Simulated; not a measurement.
# Simulated STM of Pt(311), part 2 of 4

Aim: Tersoff-Hamann images and vacuum spectra of Pt(311).

Plane-wave DFT, PBEsol, built-in PAW (the session's first sound run).

So far, work function, upper face (eV): step 2 (relaxation) 5.63.

## (3) Images and spectra

This step: plane-wave DFT, PBEsol, built-in PAW; Tersoff-Hamann images.

In the Tersoff-Hamann model the current follows the density of the states between the Fermi level and the bias, at the tip's place. That density is a faint tail, so the mesh is dense, empty bands are added and converged tightly, and narrow windows give the spectrum.

File input.yaml:

```yaml
crystal:
  lattice:
    - [2.77185858, 0.0, 0.0]
    - [-1.38592929, 4.59660744, 0.0]
    - [0.0, 0.0, 25.2734712952]
  atoms:
    - { symbol: Pt, position: [0.81818182, 0.63636364, 0.336321034] }
    - { symbol: Pt, position: [0.09090909, 0.18181818, 0.3830864529] }
    - { symbol: Pt, position: [0.3668835083, 0.7347588382, 0.4283048761] }
    - { symbol: Pt, position: [0.6409515129, 0.2834184419, 0.4762483132] }
    - { symbol: Pt, position: [0.9137145289, 0.8297756505, 0.5226315715] }
    - { symbol: Pt, position: [0.1866543361, 0.3763765179, 0.5677770661] }
    - { symbol: Pt, position: [0.4719299222, 0.9472840173, 0.6204663218] }
    - { symbol: Pt, position: [0.7455001513, 0.4938738237, 0.6562455726] }
kpoints:
  mp_grid: { grid: [22, 14, 1] }
hamiltonian:
  xc: pbesol
scf:
  occupations: { method: fermi_dirac, width: 0.05 }
  convergence: { dr2_threshold: 1.0e-09 }
  n_extra_bands: 18
efield:
  axis: 3
  dipole_correction: true
  ramp_position: 0.97
  ramp_width: 0.06
output:
  band_densities:
    - { e_range: [-0.2, 0] }
    - { e_range: [-0.7, 0] }
    - { e_range: [-1.5, 0] }
    - { e_range: [0, 0.2] }
    - { e_range: [0, 0.7] }
    - { e_range: [0, 1.5] }
    - { e_range: [-2.0, -1.8] }
    - { e_range: [-1.8, -1.6] }
    - { e_range: [-1.6, -1.4] }
    - { e_range: [-1.4, -1.2] }
    - { e_range: [-1.2, -1.0] }
    - { e_range: [-1.0, -0.8] }
    - { e_range: [-0.8, -0.6] }
    - { e_range: [-0.6, -0.4] }
    - { e_range: [-0.4, -0.2] }
    - { e_range: [0.2, 0.4] }
    - { e_range: [0.4, 0.6] }
    - { e_range: [0.6, 0.8] }
    - { e_range: [0.8, 1.0] }
    - { e_range: [1.0, 1.2] }
    - { e_range: [1.2, 1.4] }
    - { e_range: [1.4, 1.6] }
    - { e_range: [1.6, 1.8] }
    - { e_range: [1.8, 2.0] }
  band_residual_tolerance: 0.0001
  dos: { projected: true, e_range: [-5, 4] }
  write_potential: true
  write_density: true
  volumetric_format: npy
```

On the command line:

```
> dft run input.yaml --threads 4 --pin off --max-ram 12288MiB --backend cpu --events-out ev --progress --plain --runs-dir out
```

Numbers of over 12 decimals in the logs are rounded to 6 here.

The program printed:

```text
[...]
Crystal: 8 atoms, lattice volume = 322.013 Å³
Basis set: ecut = 420 eV, 6275 PW (Γ)
Bands: 90, of which v1, the nominal top of the filled ones, is band 72 counted from 1 (71 counted from 0)
Symmetry: 1 space group operations
[...]
k-points: 156 of 308 (time reversal used)
[...]
SCF iter   1: F=—  HF=-99067.034510 eV  |F-HF|=—  |Δ(HF+E_count)|=         —  Δρ=9.96e-3  dr2=2.10e0  ethr=1.77e-3  p=-0.010 e·Å  D=-5.85e-3 V/Å  ΔV_dip=0.15 eV  dr2_dipole=1.03e-1  V_vac-E_F(+/−)=5.22/5.08 eV  ⟨swp⟩=8.1  Hψ=62188  notcnv=0  defer=531
[...]
SCF iter  14: F=-99066.966018 eV  HF=-99066.966018 eV  |F-HF|=7.28e-11  |Δ(HF+E_count)|=  1.02e-10  Δρ=1.69e-7  dr2=2.31e-10  ethr=1.00e-12  p=-0.007 e·Å  D=-3.67e-3 V/Å  ΔV_dip=0.09 eV  dr2_dipole=1.15e-11  V_vac-E_F(+/−)=5.62/5.53 eV  ⟨swp⟩=19.1  Hψ=55839  notcnv=0
SCF 1 converged in 14 iterations: F = -99066.966018 eV  dr2 = 2.31e-10
[...]
WARN: The output density's exchange-correlation potential varies sharply where the density is thin. Do not read a vacuum level from v_tot or v_xc, or from such a field of the output density. On a cell that repeats whose density bears no net charge and no dipole along the vacuum's axis use v_es (v_loc + v_h of the components); under efield.dipole_correction with no amplitude use v_es + v_field, which holds any externa [...]
SCF converged after 14 iterations
Free energy (F): -99066.966018 eV
[...]
Internal energy: -99066.837308 eV  (E = F + TS)
E sigma→0 (E₀):  -99066.901663 eV
Entropy (-TS):   -0.128710 eV (-16.089 meV/atom)
Fermi energy:    5.179054 eV
Dipole field:    D = -0.003678 V/Å  (p = -0.006544 e·Å, saw-weighted, corrected)
Work function:   Φ+ = 5.6232 eV   Φ− = 5.5302 eV
[...]
--- Band table (eV; the first three rows and the last of 156) ---
  k-point 0: bands = [... 68 lower, 4.3834, 4.6989, 4.7610, 5.0254, 5.1176, 5.2262, 5.2967, 5.4220, ... 14 higher]
  k-point 1: bands = [... 68 lower, 4.3488, 4.6115, 4.7907, 5.0306, 5.1432, 5.2042, 5.3303, 5.4185, ... 14 higher]
  k-point 2: bands = [... 68 lower, 4.2818, 4.5303, 4.7691, 5.0463, 5.1189, 5.2534, 5.3843, 5.4072, ... 14 higher]
  k-point 155: bands = [... 68 lower, 5.2574, 5.3108, 5.5222, 5.6347, 6.1778, 7.0891, 7.2905, 7.6395, ... 14 higher]
--- Band densities, each state counted as filled ---
  window                                       electrons  max residual (eV)  cut levels
  e_range: [-0.2, 0]                            3.064935             5.6e-6           0
  e_range: [-0.7, 0]                            9.285714             5.6e-6           0
  e_range: [-1.5, 0]                           19.149351             5.6e-6           0
  e_range: [0, 0.2]                             2.883117             1.8e-5           0
  e_range: [0, 0.7]                             5.902597             4.9e-5           0
  e_range: [0, 1.5]                             7.844156             4.9e-5           0
  e_range: [-2, -1.8]                           1.740260             3.1e-6           0
  e_range: [-1.8, -1.6]                         2.584416             3.1e-6           0
  e_range: [-1.6, -1.4]                         2.571429             3.1e-6           0
  e_range: [-1.4, -1.2]                         2.298701             3.0e-6           0
  e_range: [-1.2, -1]                           2.162338             3.1e-6           0
  e_range: [-1, -0.8]                           3.071429             3.1e-6           0
  e_range: [-0.8, -0.6]                         2.402597             3.1e-6           0
  e_range: [-0.6, -0.4]                         2.396104             3.0e-6           0
  e_range: [-0.4, -0.2]                         2.512987             3.1e-6           0
  e_range: [0.2, 0.4]                           1.909091             2.6e-5           0
  e_range: [0.4, 0.6]                           0.941558             4.9e-5           0
  e_range: [0.6, 0.8]                           0.500000             4.5e-5           0
  e_range: [0.8, 1]                             0.448052             4.9e-5           0
  e_range: [1, 1.2]                             0.357143             4.1e-5           0
  e_range: [1.2, 1.4]                           0.584416             3.6e-5           0
  e_range: [1.4, 1.6]                           0.480519             4.1e-5           0
  e_range: [1.6, 1.8]                           0.435065             3.0e-5           0
  e_range: [1.8, 2]                             0.545455             4.7e-5           0
```

Run time: 4 min. Hardware: 4 threads of Arm Neoverse V1, shared host; peak memory 4.2 GiB; 16 min of CPU time.

The column dr2 measures how far the density is from self-consistency, as an energy; F and HF (Harris–Foulkes) agree once it is small.

Numbers from this step:

```yaml
energy_at_zero_smearing: -99066.9017 eV
work_function_upper_face: 5.623 eV
work_function_lower_face: 5.530 eV
dipole_along_the_normal: -0.006544 e·Å
decay_constant_at_minus_0p2_v: 1.296 Å⁻¹
decay_constant_at_minus_0p7_v: 1.325 Å⁻¹
decay_constant_at_minus_1p5_v: 1.362 Å⁻¹
decay_constant_at_plus_0p2_v: 1.237 Å⁻¹
decay_constant_at_plus_0p7_v: 1.240 Å⁻¹
decay_constant_at_plus_1p5_v: 1.210 Å⁻¹
step_between_the_vacuum_levels: 0.09294 eV
```

Tip height over the top atom over a1 and a2. Constant current at the density 1.276e-06 e/Å^3, sample bias +0.2 V.

Values in Å, 12 rows by 16 columns, each cell a mean:
```
4.38 4.38 4.38 4.38 4.38 4.38 4.38 4.37 4.38 4.38 4.38 4.38 4.38 4.38 4.38 4.38
4.44 4.43 4.43 4.43 4.43 4.43 4.42 4.42 4.43 4.43 4.43 4.43 4.43 4.44 4.44 4.44
4.51 4.51 4.50 4.50 4.50 4.50 4.50 4.50 4.50 4.50 4.50 4.51 4.51 4.51 4.51 4.51
4.56 4.56 4.55 4.55 4.55 4.55 4.55 4.55 4.55 4.55 4.56 4.56 4.56 4.56 4.56 4.56
4.60 4.59 4.59 4.59 4.59 4.59 4.59 4.59 4.59 4.60 4.60 4.60 4.60 4.60 4.60 4.60
4.60 4.60 4.60 4.60 4.59 4.60 4.60 4.60 4.60 4.61 4.61 4.61 4.61 4.61 4.61 4.61
4.58 4.58 4.58 4.58 4.58 4.58 4.58 4.59 4.59 4.59 4.59 4.59 4.59 4.59 4.59 4.59
4.55 4.55 4.54 4.54 4.54 4.55 4.55 4.55 4.56 4.56 4.56 4.56 4.56 4.56 4.55 4.55
4.48 4.48 4.48 4.48 4.48 4.48 4.49 4.49 4.49 4.49 4.49 4.49 4.49 4.49 4.49 4.48
4.42 4.42 4.42 4.42 4.43 4.43 4.43 4.43 4.43 4.43 4.43 4.43 4.43 4.43 4.43 4.42
4.36 4.36 4.37 4.37 4.37 4.37 4.37 4.37 4.37 4.37 4.37 4.37 4.37 4.37 4.37 4.37
4.35 4.35 4.35 4.35 4.35 4.35 4.35 4.35 4.35 4.35 4.35 4.35 4.35 4.35 4.35 4.35
```
Columns: a1 from 0 to 0.95; rows upwards: a2 from 0 to 0.944.

Tip height over the top atom over a1 and a2. Constant current at the density 3.040e-06 e/Å^3, sample bias +0.7 V.

Ten even steps from '0' (4.34 Å) to '9' (4.62 Å):
```
00000000000000000000
22221111111111122222
33333333333333333333
55555554445555555555
76666666666666777777
88887777777888888888
99888888888999999999
99999999999999999999
99999999999999999999
99998899999999999999
88888888888888888888
77777777777777777777
55555555666666666665
44444444444444444444
22222222222222222222
11111111111111111111
00000000000000000000
00000000000000000000
```
Columns: a1 from 0 to 0.95; rows upwards: a2 from 0 to 0.944.

Tip height over the top atom over a1 and a2. Constant current at the density 6.000e-05 e/Å^3, sample bias -0.2 V.

Ten even steps from '_' (2.50 Å) to '@' (3.25 Å):
```
..........____________________..........
----::::::::::..........::::::::--------
==========--------------==========++++++
******++++++++++++++++++++**************
########**************##################
%%%%%%################%%%%%%%%%%%%%%%%%%
@@@@%%%%%%%%%%%%%%%%%%%%@@@@@@@@@@@@@@@@
@@@@@@%%%%%%%%%%%%@@@@@@@@@@@@@@@@@@@@@@
@@@@@@%%%%%%%%%%@@@@@@@@@@@@@@@@@@@@@@@@
@@%%%%%%%%%%%%%%%%@@@@@@@@@@@@@@@@@@@@@@
%%%%%%####%%%%%%%%%%%%%%@@@@@@@@@@%%%%%%
####################%%%%%%%%%%%%%%######
****++++**************##########********
==============++++++++++++++++++++++++==
--::::::--------------------------------
..................::::::::::::..........
________________________________________
________________________________________
```
Columns: a1 from 0 to 0.95; rows upwards: a2 from 0 to 0.944.

Tip height over the top atom over a1 and a2. Constant current at the density 2.753e-06 e/Å^3, sample bias -0.7 V.

Values in Å, 12 rows by 16 columns, each cell a mean:
```
4.33 4.33 4.33 4.32 4.32 4.32 4.32 4.31 4.31 4.32 4.32 4.32 4.32 4.33 4.33 4.33
4.39 4.39 4.38 4.38 4.38 4.37 4.37 4.37 4.37 4.38 4.38 4.38 4.39 4.39 4.39 4.39
4.48 4.48 4.48 4.47 4.47 4.47 4.46 4.47 4.47 4.47 4.48 4.48 4.48 4.49 4.49 4.49
4.55 4.54 4.54 4.54 4.53 4.53 4.53 4.53 4.54 4.54 4.54 4.55 4.55 4.55 4.55 4.55
4.60 4.60 4.59 4.59 4.59 4.59 4.59 4.59 4.60 4.60 4.60 4.61 4.61 4.61 4.61 4.61
4.62 4.62 4.61 4.61 4.61 4.61 4.61 4.62 4.62 4.62 4.63 4.63 4.63 4.63 4.63 4.62
4.61 4.61 4.60 4.60 4.60 4.61 4.61 4.61 4.62 4.62 4.62 4.62 4.62 4.62 4.62 4.62
4.58 4.58 4.57 4.57 4.57 4.58 4.58 4.58 4.59 4.59 4.59 4.59 4.59 4.59 4.58 4.58
4.51 4.51 4.51 4.51 4.51 4.51 4.51 4.52 4.52 4.52 4.52 4.52 4.52 4.52 4.51 4.51
4.44 4.43 4.44 4.44 4.44 4.44 4.44 4.45 4.45 4.45 4.45 4.45 4.45 4.44 4.44 4.44
4.35 4.35 4.35 4.35 4.35 4.35 4.35 4.35 4.36 4.36 4.35 4.35 4.35 4.35 4.35 4.35
4.31 4.31 4.31 4.31 4.31 4.31 4.31 4.31 4.31 4.31 4.31 4.31 4.31 4.31 4.31 4.31
```
Columns: a1 from 0 to 0.95; rows upwards: a2 from 0 to 0.944.

Density over a1 and a2. Constant height 4.5 Å over the top atom, sample bias +0.7 V.

Ten even steps from '_' (2.08 × 1e-6 e/Å³) to '@' (4.14 × 1e-6 e/Å³):
```
________________________________________
........................................
::::::::::::::::::::::::::::::::::::::::
==========------------==================
**++++++++++++++++++++++++++************
##########********######################
%%%%%%%%%%%%%%%%%%%%%%%%%%%%@@@@@@@@@@%%
@@@@@@%%%%%%%%%%%%@@@@@@@@@@@@@@@@@@@@@@
@@@@@@@@%%%%%%@@@@@@@@@@@@@@@@@@@@@@@@@@
%%%%%%%%%%%%%%%%%%%%@@@@@@@@@@@@@@@@@@@@
####################%%%%%%%%%%%%%%%%%%##
****************************************
==================++++++++++++++++======
----------------------------------------
......................::::::............
________________________________________
________________________________________
________________________________________
```
Columns: a1 from 0 to 0.95; rows upwards: a2 from 0 to 0.944.

Table of local density of states 4 A over the top atom by energy, zero at the Fermi level; values in e/(Å³ eV):

| energy (eV) | mean over the cell | over Pt (atom 8) |
| --- | --- | --- |
| -1.90 | 2.7e-6 | 3.3e-6 |
| -1.70 | 3.9e-6 | 4.8e-6 |
| -1.50 | 7.2e-6 | 9.0e-6 |
| -1.30 | 6.0e-6 | 7.4e-6 |
| -1.10 | 9.1e-6 | 1.4e-5 |
| -0.90 | 1.5e-5 | 2.4e-5 |
| -0.70 | 8.7e-6 | 1.4e-5 |
| -0.50 | 1.1e-5 | 1.6e-5 |
| -0.30 | 1.4e-5 | 2.1e-5 |
| -0.10 | 2.3e-5 | 3.5e-5 |
| 0.10 | 2.2e-5 | 3.1e-5 |
| 0.30 | 1.0e-5 | 1.6e-5 |
| 0.50 | 1.9e-5 | 2.6e-5 |
| 0.70 | 1.6e-5 | 2.2e-5 |
| 0.90 | 8.7e-6 | 1.3e-5 |
| 1.10 | 1.5e-5 | 2.1e-5 |
| 1.30 | 1.2e-5 | 1.6e-5 |
| 1.50 | 2.0e-5 | 2.8e-5 |
| 1.70 | 9.3e-5 | 1.2e-4 |
| 1.90 | 5.8e-5 | 7.5e-5 |

States from -1.5 to 0 eV. Planar mean of the window's density against height over the top atom:

| height over the top atom (Å) | planar mean of the window's density (e/Å³) |
| --- | --- |
| 1.50 | 0.0155 |
| 1.75 | 0.00809 |
| 2.00 | 0.00412 |
| 2.25 | 0.00209 |
| 2.50 | 0.00106 |
| 2.75 | 5.4e-4 |
| 3.00 | 2.7e-4 |
| 3.25 | 1.4e-4 |
| 3.50 | 7.0e-5 |
| 3.75 | 3.6e-5 |
| 4.00 | 1.8e-5 |
| 4.25 | 9.1e-6 |
| 4.50 | 4.6e-6 |
| 4.75 | 2.3e-6 |
| 5.00 | 1.2e-6 |
| 5.25 | 6.0e-7 |
| 5.50 | 3.0e-7 |
| 5.75 | 1.5e-7 |
| 6.00 | 7.9e-8 |
| 6.25 | 4.0e-8 |
| 6.50 | 2.0e-8 |
| 6.75 | 1.0e-8 |
| 7.00 | 5.4e-9 |

Projected DOS per atom over height of the atomic layer and energy from the Fermi level. Layers: Pt Pt Pt Pt Pt Pt Pt Pt from below.

Values in states/eV, 22 rows by 8 columns, each cell a mean:
```
0.13 0.18 0.15 0.17 0.19 0.15 0.18 0.15
0.16 0.19 0.17 0.19 0.19 0.17 0.19 0.16
0.18 0.20 0.20 0.21 0.22 0.19 0.20 0.18
0.20 0.21 0.22 0.18 0.19 0.20 0.20 0.18
0.25 0.22 0.25 0.20 0.19 0.25 0.22 0.23
0.31 0.25 0.25 0.24 0.23 0.25 0.24 0.28
0.29 0.25 0.24 0.22 0.23 0.24 0.25 0.28
0.33 0.27 0.26 0.23 0.24 0.26 0.28 0.34
0.64 0.60 0.55 0.50 0.50 0.56 0.66 0.71
1.93 1.69 1.80 1.71 1.69 1.71 1.56 1.80
1.97 1.47 1.52 1.56 1.77 1.46 1.36 1.70
2.45 1.66 1.16 1.13 1.24 1.10 1.73 2.05
2.25 1.53 1.13 1.13 1.09 1.21 1.58 2.01
2.15 1.49 1.22 1.32 1.63 1.26 1.70 1.78
1.80 1.29 1.06 1.10 1.12 1.07 1.34 1.49
2.05 1.36 1.14 1.12 1.18 1.26 1.60 1.75
2.07 1.45 1.14 1.10 1.13 0.91 1.63 2.03
1.82 1.83 1.64 1.51 1.53 1.43 1.45 1.63
1.68 2.03 1.57 2.18 2.02 1.64 1.72 1.64
1.43 1.49 1.56 1.52 1.74 1.33 1.59 1.53
0.99 1.48 1.46 1.36 1.50 1.39 1.59 1.53
0.60 1.38 1.17 1.20 1.07 1.41 1.22 1.18
```
Columns: height of the atomic layer (Å) from 8.5 to 16.6 (not evenly spaced); rows upwards: energy from the Fermi level (eV) from -4.97 to 3.92.

Band density in the cb plane at fractional x = 0.746, with atoms of Pt within 0.2 Å of it.

Ten steps, logarithmic in the rise over the least value, from '0' (0.00 Å⁻³) to '9' (0.18 Å⁻³), each cell a mean:
```
00001122222322232125666522566642100000000000
00011234431124454247998742355432110000000000
00013457764135554247999741223222221100000000
00124678997324444236887531011344443100000000
00135799998413332124665310014777764210000000
00134788987311112332332111037889975310000000
00124567864100124675311122148999875310000000
00012345541100246898521233137988754210000000
00001222212221368899732333214667542100000000
00000111123432268998632333222234321100000000
00000001235553246776421222344322110000000000
00000001235654124553211112566532100000000000
00000011234543111222333213577653100000000000
```
Columns run along c (16.0 Å, from fractional 0.22 to 0.85 of the cell), rows up along b (4.8 Å). Atoms in or near the plane, at fractional coordinates: Pt at (0.34, 0.64), Pt at (0.66, 0.49).

Band density in the cb plane at fractional x = 0.746, with atoms of Pt within 0.2 Å of it.

Ten steps, logarithmic in the rise over the least value, from '0' (0.00 Å⁻³) to '9' (0.51 Å⁻³), each cell a mean:
```
00001223222333332135777523577653110000000000
00012345432124554247888642455432110000000000
00123577775224554247999742233223321000000000
00124689997324543236888631112455542100000000
00124799998412332124675421025788764210000000
00124799998411122332333211137999974210000000
00123578776200135665311222148999974210000000
00012455542111247898521333137998864210000000
00001233222322368998632343214677653100000000
00000112234442258998632333222344432100000000
00000011245653247887421222344333221000000000
00000011245654224554221112467543210000000000
00000112234553212223444213577753210000000000
```
Columns run along c (16.0 Å, from fractional 0.22 to 0.85 of the cell), rows up along b (4.8 Å). Atoms in or near the plane, at fractional coordinates: Pt at (0.34, 0.64), Pt at (0.66, 0.49).

Band density in the cb plane at fractional x = 0.746, with atoms of Pt within 0.2 Å of it.

Ten steps, logarithmic in the rise over the least value, from '0' (0.0 Å⁻³) to '9' (1.1 Å⁻³), each cell a mean:
```
00001223222333332135677423577653210000000000
00012345442123453247888632465433210000000000
00013577875224554247888642233233321000000000
00124689997423443236887531113445542100000000
00124799998422332124665421136878753200000000
00124689998411222233332221148999864210000000
00013578776310134665311222148999974210000000
00012355443111247887521233137999964210000000
00001223222222258888632343214677753200000000
00000112234443257888632333222344432100000000
00000012345653236876421223344433321000000000
00000012345653224554221113467643210000000000
00000112234543222223444213578753210000000000
```
Columns run along c (16.0 Å, from fractional 0.22 to 0.85 of the cell), rows up along b (4.8 Å). Atoms in or near the plane, at fractional coordinates: Pt at (0.34, 0.64), Pt at (0.66, 0.49).

By hand: a state at energy E under a flat barrier decays with κ = 0.512 √(barrier in eV) Å⁻¹. For the window at +0.2 V the mean barrier is 5.62 − (+0.10) = 5.52 eV, so κ = 1.20 Å⁻¹ for states at the zone centre; the fit gives 1.24 Å⁻¹. It is larger, as for states with momentum along the surface, which decay faster.

Over the biases and setpoints the corrugation runs from 0.27 to 0.75 Å.

(Part 2 of 4 ends here.)

[Logs are printed without paths, hosts, clocks, repeated set-up lines and the standing remarks that a program may print on its own settings, such as how far it seeks lower states.]

[Hosts, paths, dates, database ids (printed as entryN), source tags and the programs' standing remarks are cut or masked in the printed files.]
